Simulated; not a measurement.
**SnSeS (1T monolayer (Janus)): band edges against the vacuum level**

How far do hybrids and GW move each band edge of SnSeS (1T monolayer (Janus)) on an absolute scale?

Method: density functionals and G0W0, plane waves, PAW, Coulomb interaction cut off across the vacuum.

### Step 1. The structure

The cell holds 3 atoms: 1 Sn, 1 S and 1 Se. Its edges and angles: a = 3.788 Å, b = 3.788 Å, c = 29.300 Å, α = 90.0°, β = 90.0°, γ = 120.0°. Vacuum lies along c.

The structure was relaxed with PBE. The runs that relaxed it are not among those shown. The Coulomb interaction is cut off across the vacuum.

### Step 2. PBE, 6×6×1 mesh

The cheap functional maps the bands first; the places of the edges decide which points the dearer methods must see.

This step: DFT, PBE, plane waves, PAW; PAW set soft_1.

input.yaml

```yaml
crystal:
  lattice:
    - [3.7883324457, 0.0, 0.0]
    - [-1.8941662229, 3.280792136, 0.0]
    - [0.0, 0.0, 29.3]
  atoms:
    - { symbol: Sn, position: [0.0, 0.0, 0.5026720531] }
    - { symbol: S, position: [0.3333333333, 0.6666666667, 0.5523797942] }
    - { symbol: Se, position: [0.6666666667, 0.3333333333, 0.4476202058] }
  periodic: [true, true, false]
kpoints:
  mp_grid: { grid: [6, 6, 1] }
  band_path:
    path:
      - [0, 0, 0]
      - [0.5, 0, 0]
      - [0.3333333333333, 0.3333333333333, 0]
      - [0, 0, 0]
    npoints: 10
hamiltonian:
  xc: pbe
  pseudopotentials: { kind: paw, paw: { folder: soft_1 } }
scf:
  occupations: { method: fermi_dirac, width: 0.02 }
  n_extra_bands: 5
output:
  eigenvalues: true
  forces: true
  stress: true
  write_density: true
  write_potential: true
  elf: true
  volumetric_format: npy
```

The run is started by

```
dft run input.yaml --threads 8 --pin off --max-ram 17510MiB --backend cpu --events-out ev --progress --plain --runs-dir out
```

Numbers of over 12 decimals in the logs are rounded to 6 here.

What it wrote:

```text
scf.n_extra_bands = 5 over 18 filled bands (N_el = 36.0): the run solves 23 bands
Engine: dft, aarch64-unknown-linux-gnu
Pseudopotentials: kind: paw
Pseudopotential: Sn, paw, valence charge 14, recommended cutoff 420 eV (normal), soft_1/Sn.paw
Pseudopotential: S, paw, valence charge 6, recommended cutoff 420 eV (normal), soft_1/S.paw
Pseudopotential: Se, paw, valence charge 16, recommended cutoff 420 eV (normal), soft_1/Se.paw
Functional definition: PBE
  parameter kappa = 0.804
  parameter beta = 0.066725
  exchange = pbe_x(kappa = kappa, mu = beta*pi^2/3)
  correlation = pbe_c(beta = beta)
Crystal: 3 atoms, lattice volume = 364.162 Å³
Basis set: ecut = 420 eV, 7093 PW (Γ), exchange–correlation on 54×54×400 points (8 copies of the dense FFT grid, shifted against one another)
Bands: 23, of which v1, the nominal top of the filled ones, is band 18 counted from 1 (17 counted from 0)
Symmetry: 6 space group operations
Space group: P3m1 (ITA 156), of the structure as read, at distance tolerance 7.1e-5 Å
k-points: 7 of 36 (time reversal used)
Non-local potential: Sn, projectors of the file, l = 0: 2, l = 1: 2, l = 2: 2, l = 3: 1
Non-local potential: S, projectors of the file, l = 0: 2, l = 1: 2, l = 2: 1
Non-local potential: Se, projectors of the file, l = 0: 2, l = 1: 2, l = 2: 3, l = 3: 1
PAW form: soft (Blöchl's): semilocal exchange-correlation on the pseudo side does not see the compensation charge
PAW one-centre angular grid: Sn, 590 points (default); XC on 64 Gauss nodes
PAW one-centre angular grid: S, 110 points (default); XC on 64 Gauss nodes
PAW one-centre angular grid: Se, 590 points (default); XC on 64 Gauss nodes
Initial density: superposition of atomic densities (neutral atoms: chi_scale 0, normalization atom)
Initial wavefunctions: pseudopotential atomic-orbital guess
Functional: x = pbe(κ = 0.804, μ = 0.219515), c = pbe(β = 0.066725)
SCF iter   1: F=—  HF=-12396.885774 eV  |F-HF|=—  |Δ(HF+E_count)|=         —  Δρ=1.61e-2  dr2=1.56e0  ethr=3.10e-3  ⟨swp⟩=16.3  Hψ=1443  notcnv=0
preconditioner: auto → none  [insulator: Δε(μ)=1.218 eV  Ē_g=15.707 eV  σ=0.020 eV  W_gap=1.00  n_scr=16 (ndim 8)  ℏωp=9.9 eV  f_vac=0.763  D(μ)=0.00/eV (n_scr^D=0)  ε∞_Penn≈1.4]
SCF iter   2: F=—  HF=-12396.639117 eV  |F-HF|=—  |Δ(HF+E_count)|=   2.47e-1  Δρ=9.25e-3  dr2=1.26e0  ethr=3.10e-3  ⟨swp⟩=5.1  Hψ=441  notcnv=0  defer=7
SCF iter   3: F=—  HF=-12396.716999 eV  |F-HF|=—  |Δ(HF+E_count)|=   7.79e-2  Δρ=8.13e-3  dr2=2.35e0  ethr=3.10e-3  ⟨swp⟩=4.7  Hψ=298  notcnv=0  defer=6
SCF iter   4: F=—  HF=-12396.480234 eV  |F-HF|=—  |Δ(HF+E_count)|=   2.37e-1  Δρ=3.83e-3  dr2=1.14e-1  ethr=3.10e-3  ⟨swp⟩=3.7  Hψ=245  notcnv=0  defer=6
SCF iter   5: F=—  HF=-12396.469429 eV  |F-HF|=—  |Δ(HF+E_count)|=   1.08e-2  Δρ=1.68e-3  dr2=8.49e-3  ethr=3.16e-4  ⟨swp⟩=3.9  Hψ=300  notcnv=0  defer=6
SCF iter   6: F=—  HF=-12396.469991 eV  |F-HF|=—  |Δ(HF+E_count)|=   5.63e-4  Δρ=3.51e-4  dr2=5.08e-4  ethr=2.36e-5  ⟨swp⟩=3.3  Hψ=304  notcnv=0  defer=6
SCF iter   7: F=—  HF=-12396.470041 eV  |F-HF|=—  |Δ(HF+E_count)|=   4.92e-5  Δρ=7.50e-5  dr2=2.70e-5  ethr=1.41e-6  ⟨swp⟩=3.1  Hψ=258  notcnv=0  defer=6
SCF iter   8: F=—  HF=-12396.470002 eV  |F-HF|=—  |Δ(HF+E_count)|=   3.83e-5  Δρ=2.60e-5  dr2=4.24e-6  ethr=7.50e-8  ⟨swp⟩=3.3  Hψ=347  notcnv=0  defer=6
SCF iter   9: F=—  HF=-12396.470002 eV  |F-HF|=—  |Δ(HF+E_count)|=   4.08e-7  Δρ=9.63e-6  dr2=4.50e-7  ethr=1.18e-8  ⟨swp⟩=2.9  Hψ=292  notcnv=0  defer=6
SCF iter  10: F=-12396.470002 eV  HF=-12396.470002 eV  |F-HF|=4.28e-8  |Δ(HF+E_count)|=   9.60e-8  Δρ=2.73e-6  dr2=5.19e-8  ethr=2.78e-10  ⟨swp⟩=25.4  Hψ=1755  notcnv=0
SCF 1 converged in 10 iterations: F = -12396.470002 eV  dr2 = 5.19e-8
[...]
NSCF: frozen V_eff on 31 k-points
SCF converged after 10 iterations
Free energy (F): -12396.470002 eV
Harris-Foulkes:  -12396.470002 eV  (|F-HF|=4.28e-8)
Internal energy: -12396.470002 eV  (E = F + TS)
E sigma→0 (E₀):  -12396.470002 eV
Fermi energy:    -5.768610 eV
--- Per-component energies (eV) ---
  E_band       = -979.896990
  E_kinetic    = 382.990753
  E_local      = -59618.023066  (includes V_loc(G=0)·N_el)
  E_nonlocal   = -174.887020
  E_hartree    = 29602.954227
  E_xc         = -298.188118
  E_vxc        = -251.234754  (∫ρ·V_xc dr)
  E_paw        = -7110.303987  (= ΣΔE_a)
  E_vpaw       = -524.629829  (= ΣTr[D̂ρ^β])
  E_aug_tail   = -0.000088  (compensation charges beyond the density's cutoff)
  E_ewald      = 24818.987297
  E_smearing   = -0.000000  (= −TS)
  E_closure    = 0.000000  (closes the sum)
  Σ components = -12396.470002   (vs F -12396.470002, Δ=0.00e0)
--- Forces (eV/Å), atoms counted from 1 ---
  atom   1  Sn    -0.00000000    -0.00000000     0.00096468
  atom   2  S      0.00000000     0.00000000    -0.00148118
  atom   3  Se     0.00000000    -0.00000000     0.00052967
  max |Σ_I F_I| component: 1.32e-5 eV/Å
--- 2D stress c σ (N/m, compression-positive) ---
       -0.002781       0.000000       0.000000
        0.000000      -0.002781       0.000000
        0.000000       0.000000       0.000000
  P = ½ c Tr σ = -0.0028 N/m
--- Band table (eV; the first three rows and the last of 7) ---
  k-point 0: bands = [... 14 lower, -7.1457, -7.1457, -6.2524, -6.2524, -4.5988, -2.9804, -1.4559, -1.4559, ... 1 higher]
  k-point 1: bands = [... 14 lower, -7.6411, -7.4674, -7.1672, -6.3102, -3.9810, -2.2162, -1.1833 (-1.1833°), -0.9099, ... 1 higher]
  k-point 2: bands = [... 14 lower, -8.4407, -8.3477, -6.9789, -6.5292, -4.7787, -1.9089, -0.5746 (-0.5746°), -0.3195, ... 1 higher]
  k-point 6: bands = [... 14 lower, -9.7748, -9.4854, -7.1600, -7.0216, -4.2243, -0.7617, -0.6465, 0.4700, ... 1 higher]
  ° read free of the cell's end (the report's vacuum.weakly_bound_levels)
```

The job ended after 3 s (8 threads of Arm Neoverse V1, shared host; peak memory 0.79 GiB; 21 s of CPU time).

Numbers from this step:

```
filled bands                    : 18
gap                             : 0.9725 eV
valence top at                  : Γ
conduction bottom at            : M
least direct gap                : 1.365 eV
cell height                     : 29.30 Å
thickness between outer atoms   : 3.069 Å
ionisation potential (top face) : 6.422 eV
electron affinity (top face)    : 5.449 eV
```

The gap is indirect, with the least direct gap 0.39 eV higher.

Planar mean of the electrostatic potential energy against height above the sheet's middle:

height above the sheet's middle (Å), planar mean of the electrostatic potential energy (eV) and a bar from the least value:
```
     -8.0       -0.2 #############################
     -7.5       -0.2 #############################
     -7.0       -0.2 #############################
     -6.5       -0.2 #############################
     -6.0       -0.2 #############################
     -5.5       -0.2 #############################
     -5.0       -0.2 #############################
     -4.5       -0.2 #############################
     -4.0       -0.2 #############################
     -3.5       -0.3 #############################
     -3.0       -0.7 ############################
     -2.5       -2.6 #######################
     -2.0       -6.5 #############
     -1.5       -7.0 ############
     -1.0       -9.2 ######
     -0.5      -11.3 #
      0.0      -10.8 ##
      0.5      -11.7 
      1.0      -11.2 #
      1.5      -10.9 ##
      2.0       -7.4 ###########
      2.5       -1.7 #########################
      3.0       -0.2 #############################
      3.5        0.1 ##############################
      4.0        0.2 ##############################
      4.5        0.2 ##############################
      5.0        0.2 ##############################
      5.5        0.2 ##############################
      6.0        0.2 ##############################
      6.5        0.2 ##############################
      7.0        0.2 ##############################
      7.5        0.2 ##############################
      8.0        0.2 ##############################
```

### Step 3. r2SCAN, 9×9×1 mesh

The meta-GGA depends on the orbitals through the kinetic-energy density, which usually opens the gap somewhat.

This step: DFT, r2SCAN, plane waves, PAW; PAW set soft_1.

input.yaml

```yaml
crystal:
  lattice:
    - [3.7883324457, 0.0, 0.0]
    - [-1.8941662229, 3.280792136, 0.0]
    - [0.0, 0.0, 29.3]
  atoms:
    - { symbol: Sn, position: [0.0, 0.0, 0.5026720531] }
    - { symbol: S, position: [0.3333333333, 0.6666666667, 0.5523797942] }
    - { symbol: Se, position: [0.6666666667, 0.3333333333, 0.4476202058] }
  periodic: [true, true, false]
kpoints:
  mp_grid: { grid: [9, 9, 1] }
  band_path:
    path: [[0.0, 0.0, 0.0], [0.5, 0.0, 0.0], [0.3333333333, 0.3333333333, 0.0]]
    npoints: 1
hamiltonian:
  xc: r2scan
  pseudopotentials: { kind: paw, paw: { folder: soft_1 } }
scf:
  occupations: { method: fixed }
  n_extra_bands: 5
output:
  eigenvalues: true
  forces: true
  stress: true
```

What it wrote:

```text
[...]
Crystal: 3 atoms, lattice volume = 364.162 Å³
Basis set: ecut = 500 eV, 9107 PW (Γ), exchange–correlation on 120×120×864 points (64 copies of the dense FFT grid, shifted against one another)
Bands: 23, of which v1, the nominal top of the filled ones, is band 18 counted from 1 (17 counted from 0)
Symmetry: 6 space group operations
[...]
k-points: 12 of 81 (time reversal used)
[...]
SCF iter   1: F=—  HF=-12424.152532 eV  |F-HF|=—  |Δ(HF+E_count)|=         —  Δρ=1.63e-2  dr2=1.51e0  dr2_τ=2.54e-2  ethr=3.10e-3  ⟨swp⟩=7.6  Hψ=1369  notcnv=0  defer=35
[...]
SCF iter  11: F=-12423.927514 eV  HF=-12423.927514 eV  |F-HF|=2.11e-8  |Δ(HF+E_count)|=   6.42e-8  Δρ=2.07e-6  dr2=2.37e-8  dr2_τ=4.19e-10  ethr=2.78e-10  ⟨swp⟩=26.4  Hψ=2581  notcnv=0
SCF 1 converged in 11 iterations: F = -12423.927514 eV  dr2 = 2.37e-8
[...]
NSCF: frozen V_eff on 3 k-points
SCF converged after 11 iterations
Free energy (F): -12423.927514 eV
[...]
Internal energy: -12423.927514 eV  (E = F + TS)
E sigma→0 (E₀):  -12423.927514 eV
Fermi energy:    -6.574986 eV
[...]
--- Forces (eV/Å), atoms counted from 1 ---
  atom   1  Sn    -0.00000000    -0.00000000    -0.04227002
  atom   2  S      0.00000000     0.00000000    -0.27516584
  atom   3  Se    -0.00000000    -0.00000000     0.31746423
  max |Σ_I F_I| component: 2.84e-5 eV/Å
--- 2D stress c σ (N/m, compression-positive) ---
       -1.262479       0.000000       0.000000
        0.000000      -1.262479       0.000000
        0.000000       0.000000       0.000000
  P = ½ c Tr σ = -1.2625 N/m
--- Band table (eV; the first three rows and the last of 12) ---
  k-point 0: bands = [... 14 lower, -7.5011, -7.5011, -6.5750, -6.5750, -4.5042, -2.7655, -1.3578, -1.3578, ... 1 higher]
  k-point 1: bands = [... 14 lower, -7.7596, -7.5948, -7.2330, -6.5904, -4.0579, -2.1890, -1.3946 (-1.3947°), -1.0709, ... 1 higher]
  k-point 2: bands = [... 14 lower, -8.2739, -8.2611, -7.4403, -6.6993, -4.1303, -1.8419, -0.5028 (-0.5028°), -0.4849, ... 1 higher]
  k-point 11: bands = [... 14 lower, -10.1583, -9.8880, -7.4955, -7.3593, -4.2287, -0.5390, -0.4284, 0.7075, ... 1 higher]
  ° read free of the cell's end (the report's vacuum.weakly_bound_levels)
```

Wall time 6.2 s (8 threads); peak memory 1.5 GiB; 45 s of CPU time.

This step gave:

| Quantity | Value |
| --- | --- |
| gap | 1.267 eV |
| valence top at | Γ |
| conduction bottom at | M |
| least direct gap | 1.666 eV |
| cell height | 29.30 Å |
| thickness between outer atoms | 3.069 Å |
| ionisation potential (top face) | 6.730 eV |
| electron affinity (top face) | 5.463 eV |

The gap stands +0.29 eV against PBE.

### Step 4. HSE06, 6×6×1 mesh

HSE06 mixes in a quarter of exact exchange at short range. Exchange couples all pairs of k points, which makes a full band path dear, so levels are read on the mesh and at chosen points.

This step: DFT, HSE06, plane waves, PAW; PAW set soft_1.

Edit input.yaml of step 3 so:

```diff
@@ -11,3 +11,3 @@
 kpoints:
-  mp_grid: { grid: [9, 9, 1] }
+  mp_grid: { grid: [6, 6, 1] }
   band_path:
@@ -16,3 +16,3 @@
 hamiltonian:
-  xc: r2scan
+  xc: hse06
   pseudopotentials: { kind: paw, paw: { folder: soft_1 } }
@@ -21,5 +21,8 @@
   n_extra_bands: 5
+  convergence: { dr2_threshold: 1.0e-10 }
 output:
   eigenvalues: true
-  forces: true
-  stress: true
+  write_density: true
+  write_potential: true
+  elf: true
+  volumetric_format: npy
```

What it wrote:

```text
[...]
davidson cushion auto → on  (no smearing: the cushion is to keep the highest requested band from converging to the state above it; pin scf.eigensolver.cushion to override)
Crystal: 3 atoms, lattice volume = 364.162 Å³
Basis set: ecut = 420 eV, 7093 PW (Γ)
Bands: 23, of which v1, the nominal top of the filled ones, is band 18 counted from 1 (17 counted from 0)
Symmetry: 6 space group operations
[...]
k-points: 7 of 36 (time reversal used)
[...]
k-point 0: bands = [... 14 lower, -7.8204, -7.8204, -6.8119, -6.8119, -4.3805, -2.7045, -1.0628, -1.0628, ... 1 higher]
  k-point 1: bands = [... 14 lower, -8.3580, -8.1358, -7.8649, -6.8747, -3.7325, -1.9008, -0.8131, -0.4624, ... 1 higher]
  k-point 2: bands = [... 14 lower, -9.2486, -9.1311, -7.6732, -7.1179, -4.5998, -1.5707, -0.2296, 0.1835, ... 1 higher]
  k-point 6: bands = [... 14 lower, -10.7096, -10.3717, -7.8672, -7.6779, -3.9778, -0.3620, -0.2115, 1.0420, ... 1 higher]
  the weakly bound empty levels are not read free of the cell's end (exact_exchange)
[key lines of the parts left out:]
Free energy (F): -12402.605573 eV
Fermi energy:    -6.811863 eV
```

Wall time 44 s (8 threads); peak memory 5.3 GiB; 5.3 min of CPU time.

Numbers from this step:

```yaml
gap: 1.668 eV
valence_top_at: Γ
conduction_bottom_at: M
least_direct_gap: 2.104 eV
ionisation_potential_top_face: 6.977 eV
electron_affinity_top_face: 5.310 eV
```

The gap stands +0.70 eV against PBE.

### Step 5. PBE0, 6×6×1 mesh

PBE0 keeps its quarter of exact exchange at all distances, which suits crystals with ε∞ near 4 best.

This step: DFT, PBE0, plane waves, PAW; PAW set soft_1.

Edit input.yaml of step 4 so:

```diff
@@ -16,3 +16,3 @@
 hamiltonian:
-  xc: hse06
+  xc: pbe0
   pseudopotentials: { kind: paw, paw: { folder: soft_1 } }
@@ -21,8 +21,3 @@
   n_extra_bands: 5
-  convergence: { dr2_threshold: 1.0e-10 }
 output:
   eigenvalues: true
-  write_density: true
-  write_potential: true
-  elf: true
-  volumetric_format: npy
```

What it wrote:

```text
[...]
Crystal: 3 atoms, lattice volume = 364.162 Å³
Basis set: ecut = 420 eV, 7093 PW (Γ)
Bands: 23, of which v1, the nominal top of the filled ones, is band 18 counted from 1 (17 counted from 0)
Symmetry: 6 space group operations
[...]
k-points: 7 of 36 (time reversal used)
[...]
k-point 0: bands = [... 14 lower, -8.1826, -8.1826, -7.1574, -7.1574, -4.0691, -2.3787, -0.6999, -0.6999, ... 1 higher]
  k-point 1: bands = [... 14 lower, -8.7282, -8.5103, -8.2453, -7.2226, -3.3922, -1.5608, -0.4657, -0.0901, ... 1 higher]
  k-point 2: bands = [... 14 lower, -9.6450, -9.5092, -8.0499, -7.4747, -4.2616, -1.2241, 0.1261, 0.5632, ... 1 higher]
  k-point 6: bands = [... 14 lower, -11.1251, -10.7752, -8.2473, -8.0500, -3.6162, 0.0041, 0.1577, 1.4276, ... 1 higher]
  the weakly bound empty levels are not read free of the cell's end (exact_exchange)
[key lines of the parts left out:]
Free energy (F): -12401.980119 eV
Fermi energy:    -7.157404 eV
```

Elapsed: 44 s, on 8 threads; peak memory 5.3 GiB.

This step gave:

```yaml
gap: 2.346 eV
valence_top_at: Γ
conduction_bottom_at: M
least_direct_gap: 2.794 eV
ionisation_potential_top_face: 7.326 eV
electron_affinity_top_face: 4.980 eV
```

The gap stands +1.37 eV against PBE.

[end of part 1 of 2]

[Paths, hosts, dates, memory and timing lines, banners, echoed tables and standing remarks are left out of the program output.]

[Logs are printed without paths, hosts, clocks, repeated set-up lines and the standing remarks that a program may print on its own settings, such as how far it seeks lower states.]

[Runs of the session that timed out or met a known fault of the program may be left out.]

[Cells called generated may have been cut or substituted from an entry of the Crystallography Open Database or the Materials Project.]

[Hosts, paths, dates, database ids (printed as entryN), source tags and the programs' standing remarks are cut or masked in the printed files.]
